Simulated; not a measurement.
# Charge state −1 of Si_Ga in GaN (F-43m)

Aim: the structure, spin and electronic states of Si_Ga in GaN (F-43m) with charge −1. The model is a cell of 54 host atoms with 1 Ga taken out and 1 Si put in.

Main program and level: unnamed code; plane-wave PAW DFT, r2SCAN; relaxation of all atoms of a supercell at fixed charge in a uniform background; PAW set soft_1.

## (1) Set-up

The cell holds 54 atoms: 26 Ga, 27 N and 1 Si. Its edges and angles: a = 9.542 Å, b = 9.542 Å, c = 9.542 Å, α = 60.0°, β = 60.0°, γ = 60.0°. It derives from GaN (space group F-43m). Nearest the centre at fractional (0.333, 0.667, 0.667): Si35 at 0.00 Å, N30 at 1.95 Å, N18 at 1.95 Å, N34 at 1.95 Å, N36 at 1.95 Å, Ga33 at 3.18 Å, Ga51 at 3.18 Å, Ga29 at 3.18 Å. The cell carries charge −1.

Structure file:

```xyz
54
Lattice="0.0000 6.7473 6.7473 6.7473 0.0000 6.7473 6.7473 6.7473 0.0000" Properties=species:S:1:pos:R:3 pbc="T T T"
Ga    0.0000    0.0000    0.0000
N     1.1245    1.1245    1.1245
Ga    2.2491    2.2491    0.0000
N     3.3736    3.3736    1.1245
Ga    4.4982    4.4982    0.0000
N     5.6227    5.6227    1.1245
Ga    2.2491    0.0000    2.2491
N     3.3736    1.1245    3.3736
Ga    4.4982    2.2491    2.2491
N     5.6227    3.3736    3.3736
Ga    6.7473    4.4982    2.2491
N     7.8718    5.6227    3.3736
Ga    4.4982    0.0000    4.4982
N     5.6227    1.1245    5.6227
Ga    6.7473    2.2491    4.4982
N     7.8718    3.3736    5.6227
Ga    8.9964    4.4982    4.4982
N    10.1209    5.6227    5.6227
Ga    0.0000    2.2491    2.2491
N     1.1245    3.3736    3.3736
Ga    2.2491    4.4982    2.2491
N     3.3736    5.6227    3.3736
Ga    4.4982    6.7473    2.2491
N     5.6227    7.8718    3.3736
Ga    2.2491    2.2491    4.4982
N     3.3736    3.3736    5.6227
Ga    4.4982    4.4982    4.4982
N     5.6227    5.6227    5.6227
Ga    6.7473    6.7473    4.4982
N     7.8718    7.8718    5.6227
Ga    4.4982    2.2491    6.7473
N     5.6227    3.3736    7.8718
Ga    6.7473    4.4982    6.7473
N     7.8718    5.6227    7.8718
Si    8.9964    6.7473    6.7473
N    10.1209    7.8718    7.8718
Ga    0.0000    4.4982    4.4982
N     1.1245    5.6227    5.6227
Ga    2.2491    6.7473    4.4982
N     3.3736    7.8718    5.6227
Ga    4.4982    8.9964    4.4982
N     5.6227   10.1209    5.6227
Ga    2.2491    4.4982    6.7473
N     3.3736    5.6227    7.8718
Ga    4.4982    6.7473    6.7473
N     5.6227    7.8718    7.8718
Ga    6.7473    8.9964    6.7473
N     7.8718   10.1209    7.8718
Ga    4.4982    4.4982    8.9964
N     5.6227    5.6227   10.1209
Ga    6.7473    6.7473    8.9964
N     7.8718    7.8718   10.1209
Ga    8.9964    8.9964    8.9964
N    10.1209   10.1209   10.1209
```

Known beforehand: the electronic dielectric constant, 6.00, and the static one, 10.56, computed on the host (DFPT, PBEsol, on the r2SCAN cell), and a cell off the functional's own equilibrium shifts the ionic part.

The cell's shortest repeat is 9.5 Å.

## (2) Relaxation, r2SCAN

Random displacements of about 0.05 Å break the site symmetry at the start, so that the relaxation can reach a distorted minimum if there is one. Forces are taken on a 2×2×2 shifted mesh. The cell holds 1 electron more than the neutral one, with a uniform background that keeps it neutral on the whole.

qm1.relax/input.yaml

```yaml
crystal:
  lattice:
    - [0.0, 2.24909694, 2.24909694]
    - [2.24909694, 0.0, 2.24909694]
    - [2.24909694, 2.24909694, 0.0]
  atoms:
    - { symbol: Ga, position: [0.0, 0.0, 0.0] }
    - { symbol: "N", position: [0.25, 0.25, 0.25] }
  supercell: [3, 3, 3]
  defects: [{ substitution: { at: 34, symbol: Si } }]
total_charge: -1
basis:
  ecutwfc: 500
  xc_grid: 2
hamiltonian:
  xc: r2scan
  pseudopotentials: { kind: paw, paw: { folder: soft_1 } }
kpoints:
  mp_grid: { grid: [2, 2, 2], shift: [0.5, 0.5, 0.5] }
scf:
  occupations: { method: fixed }
  max_iter: 60
output:
  forces: true
  charged_corrections:
    epsilon: 6.0
    static_epsilon: 10.56
    defect_position: [0.333333, 0.666667, 0.666667]
relax:
  f_tol: 0.02
  max_steps: 60
  random_displacement: { amplitude: 0.05, seed: 5161 }
checkpoint:
  write: "../qm1.relax.run"
  compress: false
  write_wavefunctions: false
  write_every: 100000
```

The run is started by

```console
> dft run input.yaml --threads 8 --pin off --max-ram 18841MiB --backend cpu --events-out ev --progress --plain --runs-dir out
```

Numbers of over 12 decimals in the logs are rounded to 6 here.

The program printed:

```text
[... repeated set-up lines and file paths are left out, and long positions are rounded to six places ...]
Engine: dft, aarch64-unknown-linux-gnu
Pseudopotentials: kind: paw
Pseudopotential: Ga, paw, valence charge 13, recommended cutoff 500 eV (meta_gga), soft_1/Ga.paw
Pseudopotential: N, paw, valence charge 5, recommended cutoff 500 eV (meta_gga), soft_1/N.paw
Pseudopotential: Si, paw, valence charge 4, recommended cutoff 500 eV (meta_gga), soft_1/Si.paw
Functional definition: r2SCAN
  parameter k0 = 0.174
  parameter k1 = 0.065
  parameter a1 = 4.9479
  exchange = r2scan_x(k0 = k0, k1 = k1, a1 = a1)
  correlation = r2scan_c
Crystal: 54 atoms, lattice volume = 614.353 Å³
Basis set: ecut = 500 eV, 15593 PW (Γ), exchange–correlation on 144×144×144 points (8 copies of the dense FFT grid, shifted against one another)
Bands: 293, of which v1, the nominal top of the filled ones, is band 239 counted from 1 (238 counted from 0)
Symmetry: 1 space group operations
k-points: 4 of 8 (time reversal used)
Non-local potential: Ga, projectors of the file, l = 0: 2, l = 1: 2, l = 2: 3, l = 3: 1
Non-local potential: N, projectors of the file, l = 0: 2, l = 1: 2, l = 2: 1
Non-local potential: Si, projectors of the file, l = 0: 2, l = 1: 2, l = 2: 1
PAW form: soft (Blöchl's): semilocal exchange-correlation on the pseudo side does not see the compensation charge
PAW frozen core: Ga, regenerated for the run's functional (the file was generated under x = pbe(κ = 0.804, μ = 0.219515), c = pbe(β = 0.066725))
PAW frozen core: N, regenerated for the run's functional (the file was generated under x = pbe(κ = 0.804, μ = 0.219515), c = pbe(β = 0.066725))
PAW frozen core: Si, regenerated for the run's functional (the file was generated under x = pbe(κ = 0.804, μ = 0.219515), c = pbe(β = 0.066725))
PAW one-centre angular grid: Ga, 590 points (default); XC on 160 Gauss nodes
PAW one-centre angular grid: N, 302 points (default); XC on 160 Gauss nodes
PAW one-centre angular grid: Si, 302 points (default); XC on 160 Gauss nodes
Initial density: superposition of atomic densities (chi_scale 0.1, normalization cell, long waves kept (reshape's long-wave potential 0.11 eV rms))
Initial wavefunctions: pseudopotential atomic-orbital guess
Functional: x = r2scan, c = r2scan; τ floored in thin density (d = 2e-4 eV/Å³)
SCF iter   1: F=—  HF=-109607.363669 eV  |F-HF|=—  |Δ(HF+E_count)|=         —  Δρ=1.10e-1  dr2=6.73e1  dr2_τ=7.90e0  ethr=3.10e-3  ⟨swp⟩=4.0  Hψ=3152  notcnv=0  defer=199
preconditioner: auto → Resta (q_TF=auto, 2.617 Å⁻¹)  ε∞=4.5  [insulator: Δε(μ)=0.580 eV  Ē_g=17.619 eV  n_scr=168 (ndim 8)  ℏωp=32.8 eV  f_vac=0.000  ε∞_Penn≈4.5]
SCF iter   2: F=—  HF=-109593.947492 eV  |F-HF|=—  |Δ(HF+E_count)|=    1.34e1  Δρ=4.89e-2  dr2=8.57e0  dr2_τ=1.03e0  ethr=3.10e-3  ⟨swp⟩=3.0  Hψ=2262  notcnv=0  defer=207
SCF iter   3: F=—  HF=-109595.059250 eV  |F-HF|=—  |Δ(HF+E_count)|=    1.11e0  Δρ=1.79e-2  dr2=1.38e0  dr2_τ=9.02e-2  ethr=1.79e-3  ⟨swp⟩=2.2  Hψ=1320  notcnv=0  defer=208
SCF iter   4: F=—  HF=-109595.045164 eV  |F-HF|=—  |Δ(HF+E_count)|=   1.41e-2  Δρ=3.06e-3  dr2=4.93e-2  dr2_τ=4.13e-3  ethr=2.89e-4  ⟨swp⟩=2.0  Hψ=1297  notcnv=0  defer=207
SCF iter   5: F=—  HF=-109595.065249 eV  |F-HF|=—  |Δ(HF+E_count)|=   2.01e-2  Δρ=2.31e-3  dr2=1.72e-2  dr2_τ=6.75e-4  ethr=1.03e-5  ⟨swp⟩=2.5  Hψ=1941  notcnv=0  defer=208
SCF iter   6: F=—  HF=-109595.058578 eV  |F-HF|=—  |Δ(HF+E_count)|=   6.67e-3  Δρ=3.37e-4  dr2=8.39e-4  dr2_τ=4.60e-5  ethr=3.60e-6  ⟨swp⟩=2.0  Hψ=1941  notcnv=0  defer=208
SCF iter   7: F=—  HF=-109595.058584 eV  |F-HF|=—  |Δ(HF+E_count)|=   5.80e-6  Δρ=1.19e-4  dr2=7.13e-5  dr2_τ=1.01e-5  ethr=1.75e-7  ⟨swp⟩=2.0  Hψ=2105  notcnv=0  defer=208
SCF iter   8: F=—  HF=-109595.058623 eV  |F-HF|=—  |Δ(HF+E_count)|=   3.98e-5  Δρ=5.39e-5  dr2=1.61e-5  dr2_τ=2.35e-6  ethr=2.09e-9  ⟨swp⟩=4.0  Hψ=3945  notcnv=0
SCF iter   9: F=-109595.058631 eV  HF=-109595.058631 eV  |F-HF|=2.77e-7  |Δ(HF+E_count)|=   7.19e-6  Δρ=1.61e-5  dr2=1.21e-6  dr2_τ=8.52e-8  ethr=2.09e-9  ⟨swp⟩=4.0  Hψ=3266  notcnv=0
SCF 1 converged in 9 iterations: F = -109595.058631 eV  dr2 = 1.21e-6
  greatest PAW one-centre occupation: 0.994 electrons in one spin orbital (limit 2), on the Ga atom at site 2 (counted from 0), in its partial waves of l = 2
relax step   1: F+E_penalty+E_count = -109595.05863089 eV  Δ(F+E_penalty+E_count) = +0.000e0 eV  max|allowed force component| = 2.238e0 eV/Å  Δτ_max = 0.0000 Å  (9 SCF iters, dr2 threshold 1.00e-5 eV, accepted)
[... the SCF cycles and remarks between the steps are left out from here to the last step ...]
relax step   2: F+E_penalty+E_count = -109596.61036732 eV  Δ(F+E_penalty+E_count) = -1.552e0 eV  max|allowed force component| = 1.676e0 eV/Å  Δτ_max = 0.0837 Å  (6 SCF iters, dr2 threshold 1.00e-4 eV, accepted)
relax step   3: F+E_penalty+E_count = -109597.45135642 eV  Δ(F+E_penalty+E_count) = -8.410e-1 eV  max|allowed force component| = 1.492e-1 eV/Å  Δτ_max = 0.1261 Å  (6 SCF iters, dr2 threshold 1.00e-4 eV, accepted)
relax step   4: F+E_penalty+E_count = -109597.46273377 eV  Δ(F+E_penalty+E_count) = -1.138e-2 eV  max|allowed force component| = 3.456e-2 eV/Å  Δτ_max = 0.0123 Å  (6 SCF iters, dr2 threshold 1.39e-6 eV, accepted)
relax step   5: F+E_penalty+E_count = -109597.46322255 eV  Δ(F+E_penalty+E_count) = -4.888e-4 eV  max|allowed force component| = 2.629e-2 eV/Å  Δτ_max = 0.0026 Å  (6 SCF iters, accepted)
SCF iter   1: F=—  HF=-109597.463309 eV  |F-HF|=—  |Δ(HF+E_count)|=         —  Δρ=7.74e-5  dr2=1.80e-5  dr2_τ=6.44e-5  ethr=7.25e-8  ⟨swp⟩=2.0  Hψ=2270  notcnv=0  defer=207
SCF iter   2: F=—  HF=-109597.463267 eV  |F-HF|=—  |Δ(HF+E_count)|=   4.21e-5  Δρ=4.08e-5  dr2=4.84e-6  dr2_τ=1.28e-7  ethr=3.77e-9  ⟨swp⟩=2.0  Hψ=2232  notcnv=0  defer=197
SCF iter   3: F=—  HF=-109597.463267 eV  |F-HF|=—  |Δ(HF+E_count)|=   2.58e-7  Δρ=1.03e-5  dr2=5.71e-7  dr2_τ=1.03e-7  ethr=1.01e-9  ⟨swp⟩=2.0  Hψ=1931  notcnv=0  defer=197
SCF iter   4: F=-109597.463267 eV  HF=-109597.463267 eV  |F-HF|=3.06e-9  |Δ(HF+E_count)|=   1.18e-8  Δρ=3.20e-6  dr2=4.50e-8  dr2_τ=5.90e-9  ethr=2.09e-11  ⟨swp⟩=3.0  Hψ=4134  notcnv=0
SCF 6 converged in 4 iterations: F = -109597.463267 eV  dr2 = 4.50e-8
relax step   6: F+E_penalty+E_count = -109597.46326716 eV  Δ(F+E_penalty+E_count) = -4.461e-5 eV  max|allowed force component| = 3.390e-3 eV/Å  Δτ_max = 0.0009 Å  (4 SCF iters, accepted)
NSCF: frozen V_eff on 4 k-points
the band table was solved once a step of the walk had ended and its energy, with any forces and stress, was formed, with the checks that follow a solve (4613 applications of the Hamiltonian). They found nothing against the state; [...]
iter 1 solved again at ethr=9.42e-12 eV; its pass at ethr=3.10e-3 eV (dr2=4.50e-8 eV) is discarded
SCF iter   1: F=—  HF=-109597.463267 eV  |F-HF|=—  |Δ(HF+E_count)|=         —  Δρ=3.20e-6  dr2=4.50e-8  dr2_τ=5.91e-9  ethr=9.42e-12  ⟨swp⟩=1.0  Hψ=3252  notcnv=0
SCF iter   2: F=-109597.463267 eV  HF=-109597.463267 eV  |F-HF|=4.34e-9  |Δ(HF+E_count)|=   8.73e-9  Δρ=1.87e-6  dr2=1.63e-8  dr2_τ=6.31e-10  ethr=9.42e-12  ⟨swp⟩=3.0  Hψ=3100  notcnv=0
SCF 7 converged in 2 iterations: F = -109597.463267 eV  dr2 = 1.63e-8
NSCF: frozen V_eff on 4 k-points
the band table was solved once a step of the walk had ended and its energy, with any forces and stress, was formed, with the checks that follow a solve (3576 applications of the Hamiltonian). They found nothing against the state; [...]
SCF converged after 2 iterations
Free energy (F): -109597.463267 eV
Harris-Foulkes:  -109597.463267 eV  (|F-HF|=4.34e-9)
Internal energy: -109597.463267 eV  (E = F + TS)
E sigma→0 (E₀):  -109597.463267 eV
Fermi energy:    13.127446 eV
--- Per-component energies (eV) ---
  E_band       = -391.893060
  E_kinetic    = 6446.779703
  E_local      = -37508.988127  (includes V_loc(G=0)·N_el)
  E_nonlocal   = -1326.581155
  E_hartree    = 23672.135625
  E_xc         = -3138.952489
  E_vxc        = -3797.546286  (∫ρ·V_xc dr)
  E_paw        = -56313.841683  (= ΣΔE_a)
  E_vpaw       = -11757.227379  (= ΣTr[D̂ρ^β])
  E_aug_tail   = 0.000495  (compensation charges beyond the density's cutoff)
  E_vtau       = 207.399086  (kinetic-family band-sum trace: ∫τ·v_τ [+ j·A + Jᵃ·Aᵃ] dr)
  E_ewald      = -41410.161255
  E_core_change = -17.854382  (= ΣΔE_core)
  E_smearing   = -0.000000  (= −TS)
  E_closure    = 0.000000  (closes the sum)
  E_deformation_potential = -18.004581  (in the stress; not in F)
  Σ components = -109597.463267   (vs F -109597.463267, Δ=0.00e0)
--- Forces (eV/Å), atoms counted from 1 ---
  atom   1  Ga     0.00007186     0.00045087     0.00018462
  atom   2  N     -0.00015652     0.00015729     0.00004151
  [... 14 atoms left out ...]
  atom  17  Ga    -0.00036197    -0.00201542    -0.00189381
  atom  18  N     -0.00216357     0.00107808     0.00339164
  [... 6 atoms left out ...]
  atom  25  Ga     0.00041853     0.00194797    -0.00141839
  [... 3 atoms left out ...]
  atom  29  Ga    -0.00150609     0.00000590    -0.00109559
  atom  30  N     -0.00045213    -0.00046707     0.00262657
  [... 2 atoms left out ...]
  atom  33  Ga    -0.00000154     0.00077652    -0.00013279
  atom  34  N     -0.00027483     0.00011168     0.00177347
  atom  35  Si     0.00080192     0.00067851    -0.00260773
  atom  36  N     -0.00102306    -0.00021224     0.00214887
  [... 10 atoms left out ...]
  atom  47  Ga     0.00018364     0.00012970    -0.00051674
  [... 7 atoms left out ...]
  max |Σ_I F_I| component: 7.94e-3 eV/Å
--- Charged-cell corrections in eV (Makov–Payne, q = -1.000 e, ε = 10.560) ---
  F (periodic)     = -109597.463267  (uncorrected; the corrections below are reported, never added to it)
  E_corr1          = +0.231646  (monopole, q²α_M/2εL)
  F Makov-Payne    = -109597.231621  (F + E_corr1; no measured alignment; for a localised charge, not one spread in a band: unchecked)
  no potential alignment in this run, which stands beside a crystal: run the host's input off dft write-host-input, and read the two finished runs by dft place-levels (neither reads a slab, a wire or a sheet, whose cell leaves a vacuum)
--- Band table (eV) ---
  k-point 0: bands = ["-7.5976", "-7.0364", "-6.7459", "-6.6112", [... 285 left out ...] "18.8410", "18.9969", "19.7759", "19.8003"]
  k-point 1: bands = ["-7.5278", "-7.0166", "-6.8548", "-6.7291", [... 285 left out ...] "18.5645", "18.9764", "19.1257", "19.5005"]
  [... further k-points left out ...]
--- Relaxed structure (6 steps of the walk, 6 accepted, 0 SCFs on fresh bases) ---
  F+E_penalty+E_count = -109597.46326716 eV   max|allowed force component| = 3.390e-3 eV/Å
  atoms:
    - { symbol: Ga, position: [-0.000896, 0.000964, -6.664333849918776e-5] }
    - { symbol: N, position: [0.082386, 0.084146, 0.083109] }
    [... 14 atoms left out ...]
    - { symbol: Ga, position: [0.000886, 0.666343, 0.665309] }
    - { symbol: N, position: [0.104090, 0.743540, 0.742524] }
    [... 6 atoms left out ...]
    - { symbol: Ga, position: [0.331749, 0.335501, 2.9854862959866058e-5] }
    [... 3 atoms left out ...]
    - { symbol: Ga, position: [0.331750, 0.335471, 0.665309] }
    - { symbol: N, position: [0.408939, 0.438691, 0.742523] }
    [... 2 atoms left out ...]
    - { symbol: Ga, position: [0.331749, 0.666348, 0.334414] }
    - { symbol: N, position: [0.408943, 0.743542, 0.437662] }
    - { symbol: Si, position: [0.332705, 0.667298, 0.666245] }
    - { symbol: N, position: [0.408960, 0.743561, 0.742547] }
    [... 10 atoms left out ...]
    - { symbol: Ga, position: [0.666485, 0.335493, 0.665304] }
    [... 7 atoms left out ...]
```

Wall time 2.3 min (8 threads of Arm Neoverse V2, shared host); peak memory 4.8 GiB; 18 min of CPU time.

Relaxation path:

```tsv
step	energy less that of the first step (eV)	largest force component (eV/Å)
1	0.0000	2.2381
2	-1.5517	1.6760
3	-2.3927	0.1492
4	-2.4041	0.0346
5	-2.4046	0.0263
6	-2.4046	0.0034
```

The atoms that moved most (Å, from the sites as typed, ahead of the random displacement, the mean shift of all atoms taken out):

```tsv
atom	dx	dy	dz	length
N34	0.096	0.096	-0.096	0.167
N30	0.096	-0.096	0.096	0.166
N18	-0.096	0.096	0.096	0.166
N36	-0.096	-0.096	-0.096	0.166
Ga31	-0.004	-0.004	-0.013	0.015
Ga23	-0.004	-0.013	-0.004	0.015
Ga53	-0.013	-0.004	-0.004	0.015
Ga17	-0.013	0.003	0.003	0.014
```

The largest force component ends at 0.0034 eV/Å, within the tolerance of 0.02 eV/Å. The energy fell by 2.40 eV, counted from the randomly displaced start.

Neighbours of Si35 at the end:

```tsv
atom	distance (Å)
N34	1.781
N30	1.781
N18	1.781
N36	1.783
Ga17	3.175
Ga29	3.175
Ga13	3.175
Ga5	3.175
Ga33	3.175
Ga25	3.176
Ga47	3.176
Ga51	3.176
Ga21	3.176
Ga53	3.176
Ga23	3.176
Ga31	3.176
```

## (3) Results

* charge: −1
* total moment: none, the run has no spin polarisation
* energy gained in the first finished relaxation of this state as set up: 2.40 eV, from the randomly displaced start
* largest displacement from the ideal sites: 0.17 Å
* neighbours of Si35: N 1.78, N 1.78, N 1.78, N 1.78, Ga 3.18, Ga 3.18, Ga 3.18, Ga 3.18, Ga 3.18, Ga 3.18, Ga 3.18, Ga 3.18, Ga 3.18, Ga 3.18 Å
* move of Si35 off its site: 0.00 Å

In words: At charge −1 the cell relaxes by 2.40 eV from its start (a figure that depends in part on that start) in its first finished relaxation; after the last one (r2SCAN) atoms stand up to 0.17 Å from the ideal sites. The energy fell by 2.405 eV from the randomly displaced start; against the sites as typed, N34 ends farthest off, by 0.17 Å, once the mean shift is taken out. The character of the states at the filling edge was not obtained, because no run with that analysis finished for this charge. Limits: r2SCAN makes the gap too small and tends to spread out bound carriers.

[Logs are printed without paths, hosts, clocks, repeated set-up lines and the standing remarks that a program may print on its own settings, such as how far it seeks lower states.]

[Hosts, paths, dates, database ids (printed as entryN), source tags and the programs' standing remarks are cut or masked in the printed files.]

[A defect's name tells the site on which it was built; relaxed atoms can leave that site.]

[For some hosts the program warned that the k-mesh of the response run may be too coarse for force constants and the static dielectric constant; such warnings are not shown here.]
